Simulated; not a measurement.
# One crystal, many levels of theory: ZrSe2 (1T monolayer), part 2 of 2

What gap does each level of theory give for ZrSe2 (1T monolayer), and in what time?

Density functionals, hybrids and G0W0, plane waves, PAW. Known limits of the many-body steps: finite bands, screening cutoff and k mesh; no spin-orbit coupling in G0W0.

So far. Step 4 (HSE06 on the 6×6×1 mesh): Over mesh and listed points the gap is 1.063 eV, from k = Γ to k = (0.500, 0.000, 0.000). The least direct gap found is 1.855 eV, at k = Γ. HSE06 against PBE: 1.063 − 0.400 = +0.663 eV, with the same mesh, files and cutoff, and both edges at the same k points. Step 5 (G0W0@PBE, 6×6×1 mesh, 535 empty bands, screening to 75 …): Over 6 of 7 irreducible mesh points the G0W0 gap is 1.203 eV, from k = Γ to k = (0.000, -0.500, 0.000).

In doubt: masses and optical values from hybrid runs of this build are listed as unsure (step 6), which bears on the screening that GW takes from such a start.

## 6. G0W0@HSE06, 6×6×1 mesh, 248 empty bands, screening to 45 eV, PAW set soft_1 files

This step: G0W0 on HSE06, plane waves, PAW; PAW set soft_1.

Contents of input.yaml:

```yaml
crystal:
  lattice:
    - [3.7636577086, 0.0, 0.0]
    - [-1.8818288543, 3.2594231868, 0.0]
    - [0.0, 0.0, 29.6]
  atoms:
    - { symbol: Zr, position: [0.0, 0.0, 0.5] }
    - { symbol: Se, position: [0.3333333333, 0.6666666667, 0.5536515702] }
    - { symbol: Se, position: [0.6666666667, 0.3333333333, 0.4463484298] }
  periodic: [true, true, false]
kpoints:
  mp_grid: { grid: [6, 6, 1] }
hamiltonian:
  xc: hse06
  pseudopotentials: { kind: paw, paw: { folder: soft_1 } }
scf:
  occupations: { method: fixed }
gw:
  n_empty_bands: 248
  ecut_chi: 45
  qp_bands: [v2, c2]
  qp_kpoints: band_edges
  screening: { model: contour_deformation }
```

The run is started by

```console
$ dft run input.yaml --threads 8 --pin off --max-ram 17510MiB --backend cpu --events-out ev --progress --plain --runs-dir out
```

Numbers of over 12 decimals in the logs are rounded to 6 here.

Log:

```text
[...]
Crystal: 3 atoms, lattice volume = 363.114 Å³
Basis set: ecut = 420 eV, 7131 PW (Γ)
Bands: 27, of which v1, the nominal top of the filled ones, is band 22 counted from 1 (21 counted from 0)
Symmetry: 12 space group operations
[...]
k-points: 7 of 36
[...]
SCF iter   7: F=-15126.081346 eV  HF=-15126.081349 eV  |F-HF|=3.44e-6  |Δ(HF+E_count)|=   1.84e-5  Δρ=3.58e-5  dr2=5.56e-6  ethr=1.63e-7  ⟨swp⟩=4.0  Hψ=558  notcnv=0
[...]
1    23     -4.3083    -9.8537    -4.0762   -14.5181  0.7397    -3.7068    -3.7199  root
     1    24     -3.4261   -10.5573    -4.3858   -15.5465  0.7244    -2.8067    -2.8227  root
[...]
5    21     -8.4074   -17.0783     2.0956   -15.0323  0.7173    -8.3578    -8.3578  root
     5    22     -7.8018   -17.1933     2.1093   -15.1096  0.7296    -7.7762    -7.7762  root
     5    23     -4.0923    -9.9082    -3.9721   -14.4505  0.7368    -3.5087    -3.5221  root
     5    24     -2.8383   -10.1192    -4.7115   -15.4026  0.7146    -2.2530    -2.2664  root
[key lines of the parts left out:]
Free energy (F): -15131.694962 eV
Fermi energy:    -6.088109 eV
```

Elapsed: 3 min, on 8 threads of Arm Neoverse V1, shared host; peak memory 8.9 GiB; 22 min of CPU time.

This step gave:

```
bands summed                                    : 270
plane waves in the screening matrix             : 237
G0W0 gap over the corrected points              : 1.527 eV
k of the valence top                            : 0, 0, 0
k of the conduction bottom                      : 0, -0.5, 0
starting gap on the mesh                        : 1.063 eV
Z at the valence top                            : 0.7553
Z at the conduction bottom                      : 0.7476
least direct G0W0 gap over the corrected points : 2.365 eV
```

Over 6 of 7 irreducible mesh points the G0W0 gap is 1.527 eV, from k = Γ to k = (0.000, -0.500, 0.000). The HSE06 gap of this run on the mesh is 1.063 eV. The two states that bound the G0W0 gap lie that far apart at the start, so the correction of the gap is 1.527 − 1.063 = +0.464 eV. G0W0@HSE06 against G0W0@PBE with 557 bands: 1.527 − 1.203 = +0.324 eV. The runs also differ in empty bands (535 and 248) and screening cutoff (eV) (75.0 and 45), so how much of this comes from the start alone is not known.

## 7. All levels together

Each gap is the least one over the points named; times are wall times on shared hosts, not benchmarks. A G0W0 time includes the run's own self-consistent start. Runs with listed points see these and the mesh alone, so an edge that moves elsewhere is missed. Rows marked * are further runs, not shown as steps, whose inputs differ from the G0W0 step on the same start in the columns given; solver thresholds can differ too. Symmetry makes (0.500, 0.000, 0.000) and (0.000, -0.500, 0.000) one point.

```
     level   mesh       files, cutoff  bands summed, screening                          points  gap (eV)  valence top       conduction bottom  least direct gap (eV)     time
       PBE  6×6×1  soft_1 PAW, 420 eV                        -                   mesh and path     0.400            Γ   (0.500, 0.000, 0.000)                  1.091    1.8 s
   PBE+SOC  6×6×1  soft_1 PAW, 420 eV                        -          mesh and listed points     0.245            Γ   (0.500, 0.000, 0.000)                  0.930    7.9 s
     HSE06  6×6×1  soft_1 PAW, 420 eV                        -          mesh and listed points     1.063            Γ   (0.500, 0.000, 0.000)                  1.855     40 s
 G0W0@PBE*  6×6×1  soft_1 PAW, 420 eV               238, 41 eV  6 of 7 irreducible mesh points     1.112            Γ  (0.000, -0.500, 0.000)                  1.933     27 s
  G0W0@PBE  6×6×1  soft_1 PAW, 420 eV               557, 75 eV  6 of 7 irreducible mesh points     1.203            Γ  (0.000, -0.500, 0.000)                  2.008  2.3 min
G0W0@HSE06  6×6×1  soft_1 PAW, 420 eV               270, 45 eV  6 of 7 irreducible mesh points     1.527            Γ  (0.000, -0.500, 0.000)                  2.365    3 min
```

## 8. What came out

* PBE, over mesh and path: 0.400 eV
* PBE+SOC, over mesh and listed points: 0.245 eV
* HSE06, over mesh and listed points: 1.063 eV
* G0W0@PBE (557 bands, 6×6×1), over 6 of 7 irreducible mesh points: 1.203 eV
* G0W0@HSE06, over 6 of 7 irreducible mesh points: 1.527 eV
* known limits: finite bands, screening cutoff and k mesh; no spin-orbit coupling in G0W0

What this shows: The rows run from 0.245 eV (PBE+SOC) to 1.527 eV (G0W0@HSE06). They differ in bands and screening cutoff of G0W0 and the points over which the gap was sought as well as in level, so only pairs that share these are like for like. PBE+SOC against PBE: 0.245 − 0.400 = −0.155 eV, with the same mesh, set of files (read in its fully relativistic form for the spin-orbit run) and cutoff, and both edges at the same k points. The spin-orbit run sees mesh and listed points alone, so its gap is an upper bound: the coupling can move an edge off these points, and the change over the zone, its sign included where it is small, is not known. HSE06 against PBE: 1.063 − 0.400 = +0.663 eV, with the same mesh, files and cutoff, and both edges at the same k points. G0W0@PBE (557 bands, 6×6×1) moves the gap of its own start on the mesh by 1.203 − 0.400 = +0.803 eV, between the same two levels. Both edges that PBE shows over mesh and path lie at k points where levels were corrected. Levels at other points were not corrected, so a lower G0W0 gap elsewhere in the zone is not ruled out. G0W0@HSE06 moves the gap of its own start on the mesh by 1.527 − 1.063 = +0.464 eV, between the same two levels. Both edges that HSE06 shows over mesh and listed points lie at k points where levels were corrected. Levels at other points were not corrected, so a lower G0W0 gap elsewhere in the zone is not ruled out. What spin-orbit coupling does to the G0W0 levels was not computed, so no sum with the G0W0 gap is formed. For G0W0@PBE: from 238 bands and 41 eV to 557 bands and 75 eV the gap moves by 1.203 − 1.112 = +0.091 eV; bands and screening cutoff rise together, so their parts are not told apart. Two runs can't test a law of convergence, so the limit is not known. The other G0W0 rows are shown at one basis each (270 bands), so their distance from the limit is not known here. The G0W0 runs are scalar-relativistic. No pair of G0W0 runs that differ in the mesh alone is shown (6×6×1 is a supercell whose nearest images lie 23 Å apart), so the error from the mesh is not known here. G0W0 is shown with one set of atomic data (soft_1 PAW), so the error from the files is not known here.

[Paths, hosts, dates, memory and timing lines, banners, echoed tables and standing remarks are left out of the program output.]

[Logs are printed without paths, hosts, clocks, repeated set-up lines and the standing remarks that a program may print on its own settings, such as how far it seeks lower states.]

[Runs of the session that timed out or met a known fault of the program may be left out.]

[Cells called generated may have been cut or substituted from an entry of the Crystallography Open Database or the Materials Project.]

[Hosts, paths, dates, database ids (printed as entryN), source tags and the programs' standing remarks are cut or masked in the printed files.]
